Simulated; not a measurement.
# TaN (P-6m2): modes against uniaxial strain along c

Aim: how do the optical modes of TaN (P-6m2) shift and split under this strain?

Calculated with an electronic-structure code; DFT PBEsol, scalar-relativistic, plane waves, PAW; PAW set soft_1.

**1. The starting structure**

It takes space group P-6m2 (No. 187, hexagonal). The conventional cell has a = 2.938 Å, b = 2.938 Å, c = 2.883 Å, α = 90.00°, β = 90.00°, γ = 120.00°. Nearest to N lie 6 Ta at 2.23 Å. Ta has 6 N at 2.23 Å nearest. Farther neighbours and most contacts between anions are not listed.

**2. Bringing the structure to rest**

Harmonic phonons are second derivatives at a point where the forces vanish, and they are wanted at zero stress, so atoms and cell are relaxed first.

Input file input.yaml:

```yaml
crystal:
  lattice:
    - [2.938, 0.0, 0.0]
    - [-1.469, 2.5443826363, 0.0]
    - [0.0, 0.0, 2.883]
  atoms:
    - { symbol: "N", position: [0.66666667, 0.33333333, 0.0] }
    - { symbol: Ta, position: [0.0, 0.0, 0.5] }
kpoints:
  mp_grid: { grid: [18, 18, 14] }
hamiltonian:
  xc: pbesol
  pseudopotentials: { kind: paw, paw: { folder: soft_1 }, xc_functional: pbe }
scf:
  occupations: { method: gaussian, width: 0.1 }
output:
  forces: true
  stress: true
  eigenvalues: true
relax:
  adjacent_minimum: "off"
  f_tol: 0.005
  max_steps: 80
  cell: { stress_tol: 0.05 }
```

Launch:

```bash
$ dft run input.yaml --threads 4 --pin off --max-ram 10240MiB --backend cpu --events-out ev --progress --plain --runs-dir out
```

Numbers of over 12 decimals in the logs are rounded to 6 here.

What it wrote:

```text
Engine: dft, x86_64-unknown-linux-gnu
Pseudopotentials: kind: paw
Pseudopotential: N, paw, valence charge 5, recommended cutoff 420 eV (normal), soft_1/N.paw
Pseudopotential: Ta, paw, valence charge 13, recommended cutoff 420 eV (normal), soft_1/Ta.paw
Functional definition: PBEsol
  exchange = pbesol_x
  correlation = pbesol_c
Crystal: 2 atoms, lattice volume = 21.552 Å³
Basis set: ecut = 420 eV, 405 PW (Γ), exchange–correlation on 40×40×40 points (8 copies of the dense FFT grid, shifted against one another)
Bands: 13, of which v1, the nominal top of the filled ones, is band 9 counted from 1 (8 counted from 0)
Symmetry: 12 space group operations
Space group: P-6m2 (ITA 187), of the structure as read, at distance tolerance 2.8e-5 Å
k-points: 296 of 4536 (time reversal used)
Non-local potential: N, projectors of the file, l = 0: 2, l = 1: 2, l = 2: 1
Non-local potential: Ta, projectors of the file, l = 0: 3, l = 1: 2, l = 2: 2, l = 3: 1
PAW form: soft (Blöchl's): semilocal exchange-correlation on the pseudo side does not see the compensation charge
PAW frozen core: N, regenerated for the run's functional, and the local potential with it (the file was generated under x = pbe(κ = 0.804, μ = 0.219515), c = pbe(β = 0.066725))
PAW frozen core: Ta, regenerated for the run's functional, and the local potential with it (the file was generated under x = pbe(κ = 0.804, μ = 0.219515), c = pbe(β = 0.066725))
PAW one-centre angular grid: N, 110 points (default); XC on 64 Gauss nodes
PAW one-centre angular grid: Ta, 590 points (default); XC on 64 Gauss nodes
Initial density: superposition of atomic densities (chi_scale 0.1, normalization cell, long waves kept (reshape's long-wave potential 0.00 eV rms))
Initial wavefunctions: pseudopotential atomic-orbital guess
Functional: x = pbesol(κ = 0.804, μ = 0.123457), c = pbesol(β = 0.046)
SCF iter   1: F=—  HF=-10188.575588 eV  |F-HF|=—  |Δ(HF+E_count)|=         —  Δρ=4.82e-2  dr2=2.73e-1  ethr=3.10e-3  ⟨swp⟩=5.1  Hψ=18417  notcnv=0
preconditioner: auto → none  [metal: Δε(μ)=0.057 eV  Ē_g=11.147 eV  σ=0.100 eV  W_gap=0.31  n_scr=8 (ndim 8)  ℏωp=25.3 eV  f_vac=0.000  D(μ)=0.05/eV (n_scr^D=0)  sad-step TF]
SCF iter   2: F=—  HF=-10188.568347 eV  |F-HF|=—  |Δ(HF+E_count)|=   7.24e-3  Δρ=3.02e-2  dr2=1.19e-1  ethr=1.52e-3  ⟨swp⟩=1.0  Hψ=6216  notcnv=0
SCF iter   3: F=—  HF=-10188.555351 eV  |F-HF|=—  |Δ(HF+E_count)|=   1.30e-2  Δρ=1.70e-3  dr2=2.78e-4  ethr=6.59e-4  ⟨swp⟩=2.9  Hψ=6429  notcnv=0
SCF iter   4: F=—  HF=-10188.555428 eV  |F-HF|=—  |Δ(HF+E_count)|=   7.73e-5  Δρ=4.20e-4  dr2=3.04e-5  ethr=1.54e-6  ⟨swp⟩=2.6  Hψ=6379  notcnv=0
SCF iter   5: F=—  HF=-10188.555433 eV  |F-HF|=—  |Δ(HF+E_count)|=   4.48e-6  Δρ=4.78e-5  dr2=3.11e-7  ethr=1.69e-7  ⟨swp⟩=2.0  Hψ=5103  notcnv=0
SCF iter   6: F=-10188.555433 eV  HF=-10188.555433 eV  |F-HF|=2.67e-10  |Δ(HF+E_count)|=   1.24e-8  Δρ=9.17e-6  dr2=5.21e-9  ethr=5.56e-10  ⟨swp⟩=5.9  Hψ=18047  notcnv=0
SCF 1 converged in 6 iterations: F = -10188.555433 eV  dr2 = 5.21e-9
  greatest PAW one-centre occupation: 0.999 electrons in one spin orbital (limit 2), on the Ta atom at site 1 (counted from 0), in its partial waves of l = 0
relax step   1: F+E_penalty+E_count = -10188.55543255 eV  Δ(F+E_penalty+E_count) = +0.000e0 eV  max|allowed force component| = 1.110e-16 eV/Å  Δτ_max = 0.0000 Å  P = -4.926 GPa  Ω = 21.552 Å³  (6 SCF iters, dr2 threshold 1.00e-7 eV, accepted)
Crystal: 2 atoms, lattice volume = 21.066 Å³
Initial density: handed on by an earlier stage of this run
Initial wavefunctions: those handed on with the density
iter 1 solved again at ethr=9.39e-6 eV; its pass at ethr=3.10e-3 eV (dr2=1.69e-3 eV) is discarded
SCF iter   1: F=—  HF=-10188.558523 eV  |F-HF|=—  |Δ(HF+E_count)|=         —  Δρ=3.00e-3  dr2=1.63e-3  ethr=9.39e-6  ⟨swp⟩=2.1  Hψ=25159  notcnv=0
preconditioner: auto → none  [metal: Δε(μ)=0.069 eV  Ē_g=11.267 eV  σ=0.100 eV  W_gap=0.37  n_scr=8 (ndim 8)  ℏωp=25.6 eV  f_vac=0.000  D(μ)=0.05/eV (n_scr^D=0)]
SCF iter   2: F=—  HF=-10188.558049 eV  |F-HF|=—  |Δ(HF+E_count)|=   4.75e-4  Δρ=8.56e-4  dr2=1.26e-4  ethr=9.07e-6  ⟨swp⟩=2.2  Hψ=4993  notcnv=0
SCF iter   3: F=—  HF=-10188.558027 eV  |F-HF|=—  |Δ(HF+E_count)|=   2.19e-5  Δρ=1.78e-4  dr2=3.49e-6  ethr=6.99e-7  ⟨swp⟩=2.1  Hψ=4889  notcnv=0
iter 4 did not close the SCF: its close was put off for the readings that it lacked (scf_convergence_deferred on its scf_iter line)
SCF iter   4: F=-10188.558027 eV  HF=-10188.558027 eV  |F-HF|=2.58e-8  |Δ(HF+E_count)|=   1.76e-7  Δρ=1.79e-5  dr2=4.58e-8  ethr=1.94e-8  ⟨swp⟩=1.7  Hψ=4470  notcnv=0
iter 5 did not close the SCF: its close was put off for the readings that it lacked (scf_convergence_deferred on its scf_iter line)
SCF iter   5: F=-10188.558027 eV  HF=-10188.558027 eV  |F-HF|=8.20e-10  |Δ(HF+E_count)|=   1.75e-8  Δρ=2.77e-6  dr2=1.39e-9  ethr=2.55e-10  ⟨swp⟩=2.5  Hψ=6250  notcnv=0
SCF iter   6: F=-10188.558027 eV  HF=-10188.558027 eV  |F-HF|=3.27e-11  |Δ(HF+E_count)|=  3.06e-10  Δρ=4.83e-7  dr2=3.81e-11  ethr=7.72e-12  ⟨swp⟩=1.5  Hψ=10691  notcnv=0
SCF 2 converged in 6 iterations: F = -10188.558027 eV  dr2 = 3.81e-11
relax step   2: F+E_penalty+E_count = -10188.55802719 eV  Δ(F+E_penalty+E_count) = -2.595e-3 eV  max|allowed force component| = 2.220e-16 eV/Å  Δτ_max = 0.0000 Å  P = +3.148 GPa  Ω = 21.066 Å³  energy of the carried Pulay correction = +8.492e-4 eV  (6 SCF iters, dr2 threshold 2.00e-7 eV, accepted)
Crystal: 2 atoms, lattice volume = 21.250 Å³
iter 1 solved again at ethr=2.25e-6 eV; its pass at ethr=3.10e-3 eV (dr2=4.04e-4 eV) is discarded
SCF iter   1: F=—  HF=-10188.560662 eV  |F-HF|=—  |Δ(HF+E_count)|=         —  Δρ=1.50e-3  dr2=4.34e-4  ethr=2.25e-6  ⟨swp⟩=2.0  Hψ=24445  notcnv=0
preconditioner: auto → none  [metal: Δε(μ)=0.074 eV  Ē_g=11.189 eV  σ=0.100 eV  W_gap=0.40  n_scr=8 (ndim 8)  ℏωp=25.5 eV  f_vac=0.000  D(μ)=0.05/eV (n_scr^D=0)]
SCF iter   2: F=—  HF=-10188.560515 eV  |F-HF|=—  |Δ(HF+E_count)|=   1.47e-4  Δρ=4.64e-4  dr2=3.05e-5  ethr=2.25e-6  ⟨swp⟩=2.5  Hψ=5509  notcnv=0
SCF iter   3: F=—  HF=-10188.560514 eV  |F-HF|=—  |Δ(HF+E_count)|=   9.88e-7  Δρ=9.93e-5  dr2=7.60e-7  ethr=1.69e-7  ⟨swp⟩=2.4  Hψ=5339  notcnv=0
iter 4 did not close the SCF: its close was put off for the readings that it lacked (scf_convergence_deferred on its scf_iter line)
SCF iter   4: F=-10188.560514 eV  HF=-10188.560514 eV  |F-HF|=2.03e-9  |Δ(HF+E_count)|=   9.07e-8  Δρ=6.23e-6  dr2=4.54e-9  ethr=4.22e-9  ⟨swp⟩=1.2  Hψ=4014  notcnv=0
iter 5 did not close the SCF: its close was put off for the readings that it lacked (scf_convergence_deferred on its scf_iter line)
SCF iter   5: F=-10188.560514 eV  HF=-10188.560514 eV  |F-HF|=1.26e-10  |Δ(HF+E_count)|=   1.66e-9  Δρ=1.04e-6  dr2=1.82e-10  ethr=2.52e-11  ⟨swp⟩=2.0  Hψ=6120  notcnv=0
SCF iter   6: F=-10188.560514 eV  HF=-10188.560514 eV  |F-HF|=5.46e-12  |Δ(HF+E_count)|=  3.64e-11  Δρ=1.64e-7  dr2=2.15e-12  ethr=1.01e-12  ⟨swp⟩=1.0  Hψ=10157  notcnv=0
SCF 3 converged in 6 iterations: F = -10188.560514 eV  dr2 = 2.15e-12
relax step   3: F+E_penalty+E_count = -10188.56051384 eV  Δ(F+E_penalty+E_count) = -2.487e-3 eV  max|allowed force component| = 1.295e-16 eV/Å  Δτ_max = 0.0000 Å  P = +0.110 GPa  Ω = 21.250 Å³  energy of the carried Pulay correction = +5.229e-4 eV  (6 SCF iters, dr2 threshold 2.00e-7 eV, accepted)
[...]
relax step   4: F+E_penalty+E_count = -10188.56056880 eV  Δ(F+E_penalty+E_count) = -5.497e-5 eV  max|allowed force component| = 2.035e-16 eV/Å  Δτ_max = 0.0000 Å  P = -0.007 GPa  Ω = 21.255 Å³  energy of the carried Pulay correction = +5.157e-4 eV  (6 SCF iters, dr2 threshold 2.00e-7 eV, accepted)
Initial wavefunctions: pseudopotential atomic-orbital guess (no wavefunctions were taken with the density)
iter 1 solved again at ethr=4.38e-8 eV; its pass at ethr=3.10e-3 eV (dr2=7.88e-6 eV) is discarded
SCF iter   1: F=—  HF=-10188.560081 eV  |F-HF|=—  |Δ(HF+E_count)|=         —  Δρ=5.85e-5  dr2=1.04e-7  ethr=4.38e-8  ⟨swp⟩=3.2  Hψ=29846  notcnv=0
SCF iter   2: F=—  HF=-10188.560088 eV  |F-HF|=—  |Δ(HF+E_count)|=   7.57e-6  Δρ=2.79e-5  dr2=1.86e-8  ethr=5.78e-10  ⟨swp⟩=2.3  Hψ=5647  notcnv=0
SCF iter   3: F=—  HF=-10188.560088 eV  |F-HF|=—  |Δ(HF+E_count)|=   2.94e-8  Δρ=3.14e-6  dr2=2.35e-10  ethr=1.04e-10  ⟨swp⟩=2.1  Hψ=5307  notcnv=0
iter 4 did not close the SCF: its close was put off for the readings that it lacked (scf_convergence_deferred on its scf_iter line)
SCF iter   4: F=-10188.560088 eV  HF=-10188.560088 eV  |F-HF|=3.64e-12  |Δ(HF+E_count)|=  5.20e-10  Δρ=2.13e-7  dr2=3.32e-12  ethr=1.30e-12  ⟨swp⟩=2.1  Hψ=5729  notcnv=0
iter 5 did not close the SCF: its close was put off for the readings that it lacked (scf_convergence_deferred on its scf_iter line)
SCF iter   5: F=-10188.560088 eV  HF=-10188.560088 eV  |F-HF|=3.64e-12  |Δ(HF+E_count)|=    0.00e0  Δρ=4.07e-8  dr2=1.65e-13  ethr=1.00e-12  ⟨swp⟩=1.0  Hψ=3848  notcnv=0
iter 6 did not close the SCF: its close was put off for the readings that it lacked (scf_convergence_deferred on its scf_iter line)
SCF iter   6: F=-10188.560088 eV  HF=-10188.560088 eV  |F-HF|=9.09e-12  |Δ(HF+E_count)|=  5.46e-12  Δρ=3.79e-9  dr2=3.42e-15  ethr=1.00e-12  ⟨swp⟩=1.0  Hψ=3848  notcnv=0
iter 7 did not close the SCF: its close was put off for the readings that it lacked (scf_convergence_deferred on its scf_iter line)
SCF iter   7: F=-10188.560088 eV  HF=-10188.560088 eV  |F-HF|=7.28e-12  |Δ(HF+E_count)|=  1.27e-11  Δρ=8.81e-10  dr2=7.50e-17  ethr=1.00e-12  ⟨swp⟩=1.0  Hψ=3848  notcnv=0
SCF iter   8: F=-10188.560088 eV  HF=-10188.560088 eV  |F-HF|=1.82e-12  |Δ(HF+E_count)|=  7.28e-12  Δρ=2.62e-10  dr2=1.22e-17  ethr=1.00e-12  ⟨swp⟩=2.0  Hψ=10569  notcnv=0
SCF 5 converged in 8 iterations: F = -10188.560088 eV  dr2 = 1.22e-17
relax step   5: F+E_penalty+E_count = -10188.56008843 eV  Δ(F+E_penalty+E_count) = +4.804e-4 eV  max|allowed force component| = 1.665e-16 eV/Å  Δτ_max = 0.0000 Å  P = -0.043 GPa  Ω = 21.255 Å³  stress off target by 4.32e-2 GPa  SCF on the basis re-selected at this cell (its energy is not comparable with the rows above)  (8 SCF iters)
basis re-selected at this cell: Δ(F+E_penalty+E_count) = +4.804e-4 eV, ΔP = -0.036 GPa vs the last step (what re-selecting the basis moved, of the pressure what is left beyond the Pulay correction that the steps carried, after the strain that the cell walked since its last selection, with what the two solves' SCF thresholds leave and, on support functions, any second-order correction that the steps lacked; it is no m [...]
SCF converged after 8 iterations
Free energy (F): -10188.560088 eV
Harris-Foulkes:  -10188.560088 eV  (|F-HF|=1.82e-12)
Internal energy: -10188.559839 eV  (E = F + TS)
E sigma→0 (E₀):  -10188.559963 eV
Entropy (-TS):   -0.000250 eV (-0.125 meV/atom)
Fermi energy:    20.254309 eV
--- Per-component energies (eV) ---
  E_band       = -51.070922
  E_kinetic    = 523.833113
  E_local      = -581.262107  (includes V_loc(G=0)·N_el)
  E_nonlocal   = 26.418140
  E_hartree    = 207.822234
  E_xc         = -379.200911
  E_vxc        = -310.430174  (∫ρ·V_xc dr)
  E_paw        = -8304.610612  (= ΣΔE_a)
  E_vpaw       = -125.275272  (= ΣTr[D̂ρ^β])
  E_aug_tail   = 0.000910  (compensation charges beyond the density's cutoff)
  E_ewald      = -1681.802418
  E_core_change = 0.241812  (= ΣΔE_core)
  E_smearing   = -0.000250  (= −TS)
  E_closure    = 0.000000  (closes the sum)
  Σ components = -10188.560088   (vs F -10188.560088, Δ=0.00e0)
--- Forces (eV/Å), atoms counted from 1 ---
  atom   1  N      0.00000000     0.00000000     0.00000000
  atom   2  Ta    -0.00000000     0.00000000     0.00000000
  max |Σ_I F_I| component: 7.03e-16 eV/Å
--- Stress (GPa, compression-positive) ---
       -0.043213       0.000000      -0.000000
       -0.000000      -0.043213      -0.000000
       -0.000000      -0.000000      -0.042363
  P = ⅓ Tr σ = -0.0429 GPa (-0.429 kbar)
--- Band table (eV; the first three rows and the last of 296) ---
  k-point 0: bands = [... 5 lower, 15.6496, 15.6496, 15.9908, 17.3308, 22.5672, 23.9264, 23.9264, 24.3491]
  k-point 1: bands = [... 5 lower, 15.5908, 15.6924, 15.6924, 17.6639, 22.7539, 23.1826, 23.1826, 24.9012]
  k-point 2: bands = [... 5 lower, 14.7451, 15.8135, 15.8135, 18.3883, 22.2484, 22.2484, 23.2468, 25.2542]
  k-point 295: bands = [... 5 lower, 11.9035, 13.6598, 16.3769, 19.9269, 24.8619, 25.4312, 27.1414, 27.9792]
--- Relaxed structure (4 steps of the walk, 4 accepted, 1 SCFs on fresh bases) ---
  F+E_penalty+E_count = -10188.56008843 eV   max|allowed force component| = 1.665e-16 eV/Å   (the final SCF, on the basis selected at the relaxed cell)
  cell:  # Å, volume = 21.2547 Å³
    - [2.923993, 0.0, 0.0]
    - [-1.461997, 2.532252, 0.0]
    - [0.0, 0.0, 2.870589]
  atoms:
    - { symbol: N, position: [0.666667, 0.333333, 0.0] }
    - { symbol: Ta, position: [1.850371700815422e-17, -1.850371700815424e-17, 0.5] }
```

The job ended after 24 s (4 threads of Intel Xeon at 2.50GHz (Skylake/Cascade Lake), shared host; peak memory 0.46 GiB; 86 s of CPU time).

The steps of the relaxation:

| step | energy less that of the first step (eV) | largest force component (eV/Å) | pressure (GPa) | volume (Å³) |
| --- | --- | --- | --- | --- |
| 1 | 0.0000 | 0.0000 | -4.93 | 21.55 |
| 2 | -0.0026 | 0.0000 | 3.15 | 21.07 |
| 3 | -0.0051 | 0.0000 | 0.11 | 21.25 |
| 4 | -0.0051 | 0.0000 | -0.01 | 21.25 |
| 5* | -0.0047 | 0.0000 | -0.04 | 21.25 |

Relaxation steps marked * repeat the geometry before them on a plane-wave basis chosen anew for their cell, so energy and pressure can jump there.

Forces are held to the 12 operations that the run works with; a distortion that breaks them can't arise in this run.

| conventional cell, symmetrised | before | after | change |
| --- | --- | --- | --- |
| a (Å) | 2.938 | 2.924 | -0.5 % |
| b (Å) | 2.938 | 2.924 | -0.5 % |
| c (Å) | 2.883 | 2.871 | -0.4 % |
| volume (Å³/atom) | 10.78 | 10.63 | -1.4 % |

Final coordinates:

```xyz
2
Lattice="2.9240 0.0000 0.0000 -1.4620 2.5323 0.0000 0.0000 0.0000 2.8706" Properties=species:S:1:pos:R:3 pbc="T T T"
N     1.4620    0.8441    0.0000
Ta    0.0000    0.0000    1.4353
```

This step gave:

```
pressure          : -0.04293 GPa
volume per atom   : 10.63 Å³
gap on the k-mesh : 0 eV
```

In this step the volume went from 10.78 to 10.63 Å³/atom.

**3. Tight relaxation**

Phonons need small forces and stress, so the relaxation is finished with tight tolerances on 18×18×16 k points.

input.yaml, the sections that differ from step 2:

```yaml
crystal:
  lattice:
    - [2.9239930434, 0.0, 0.0]
    - [-1.4619965217, 2.5322522561, 0.0]
    - [0.0, 0.0, 2.8705888219]
  atoms:
    - { symbol: "N", position: [0.6666666667, 0.3333333333, 0.0] }
    - { symbol: Ta, position: [0.0, 0.0, 0.5] }
kpoints:
  mp_grid: { grid: [18, 18, 16] }
scf:
  occupations: { method: methfessel_paxton, width: 0.2 }
relax:
  adjacent_minimum: "off"
  f_tol: 0.001
  max_steps: 60
  cell: { stress_tol: 0.01 }
# hamiltonian, output: as in step 2
```

What it wrote:

```text
[...]
Crystal: 2 atoms, lattice volume = 21.255 Å³
Basis set: ecut = 420 eV, 405 PW (Γ), exchange–correlation on 40×40×40 points (8 copies of the dense FFT grid, shifted against one another)
Bands: 13, of which v1, the nominal top of the filled ones, is band 9 counted from 1 (8 counted from 0)
Symmetry: 12 space group operations
[...]
k-points: 333 of 5184 (time reversal used)
[...]
k-point 332: bands = [... 5 lower, 11.9052, 13.6619, 16.3793, 19.9289, 24.8653, 25.4341, 27.1441, 27.9824]
--- Relaxed structure (3 steps of the walk, 2 accepted, 1 SCFs on fresh bases) ---
[...]
cell:  # Å, volume = 21.2524 Å³
    - [2.923831, 0, 0.0]
    - [-1.461916, 2.532112, 0.0]
    - [0.0, 0.0, 2.870607]
  atoms:
    - { symbol: N, position: [0.666667, 0.333333, 0.0] }
    - { symbol: Ta, position: [-3.7007434155248937e-17, 0, 0.5] }
[key lines of the parts left out:]
SCF converged after 4 iterations
Free energy (F): -10188.559898 eV
Fermi energy:    20.235641 eV
P = ⅓ Tr σ = -0.0032 GPa (-0.032 kbar)
```

Run time: 21 s. Hardware: 4 threads; peak memory 0.47 GiB; 76 s of CPU time.

Little changed from the start: no atom moved by 0.005 Å and no cell edge by 0.1 %.

Numbers from this step:

| Property | Result |
| --- | --- |
| pressure | -0.003181 GPa |

The forces vanish by symmetry and the pressure is -0.003 GPa, within the tolerances set. The cell now holds 10.63 Å³/atom.

[end of part 1 of 2]

[Logs are printed without paths, hosts, clocks, repeated set-up lines and the standing remarks that a program may print on its own settings, such as how far it seeks lower states.]

[Hosts, paths, dates, database ids (printed as entryN), source tags and the programs' standing remarks are cut or masked in the printed files.]
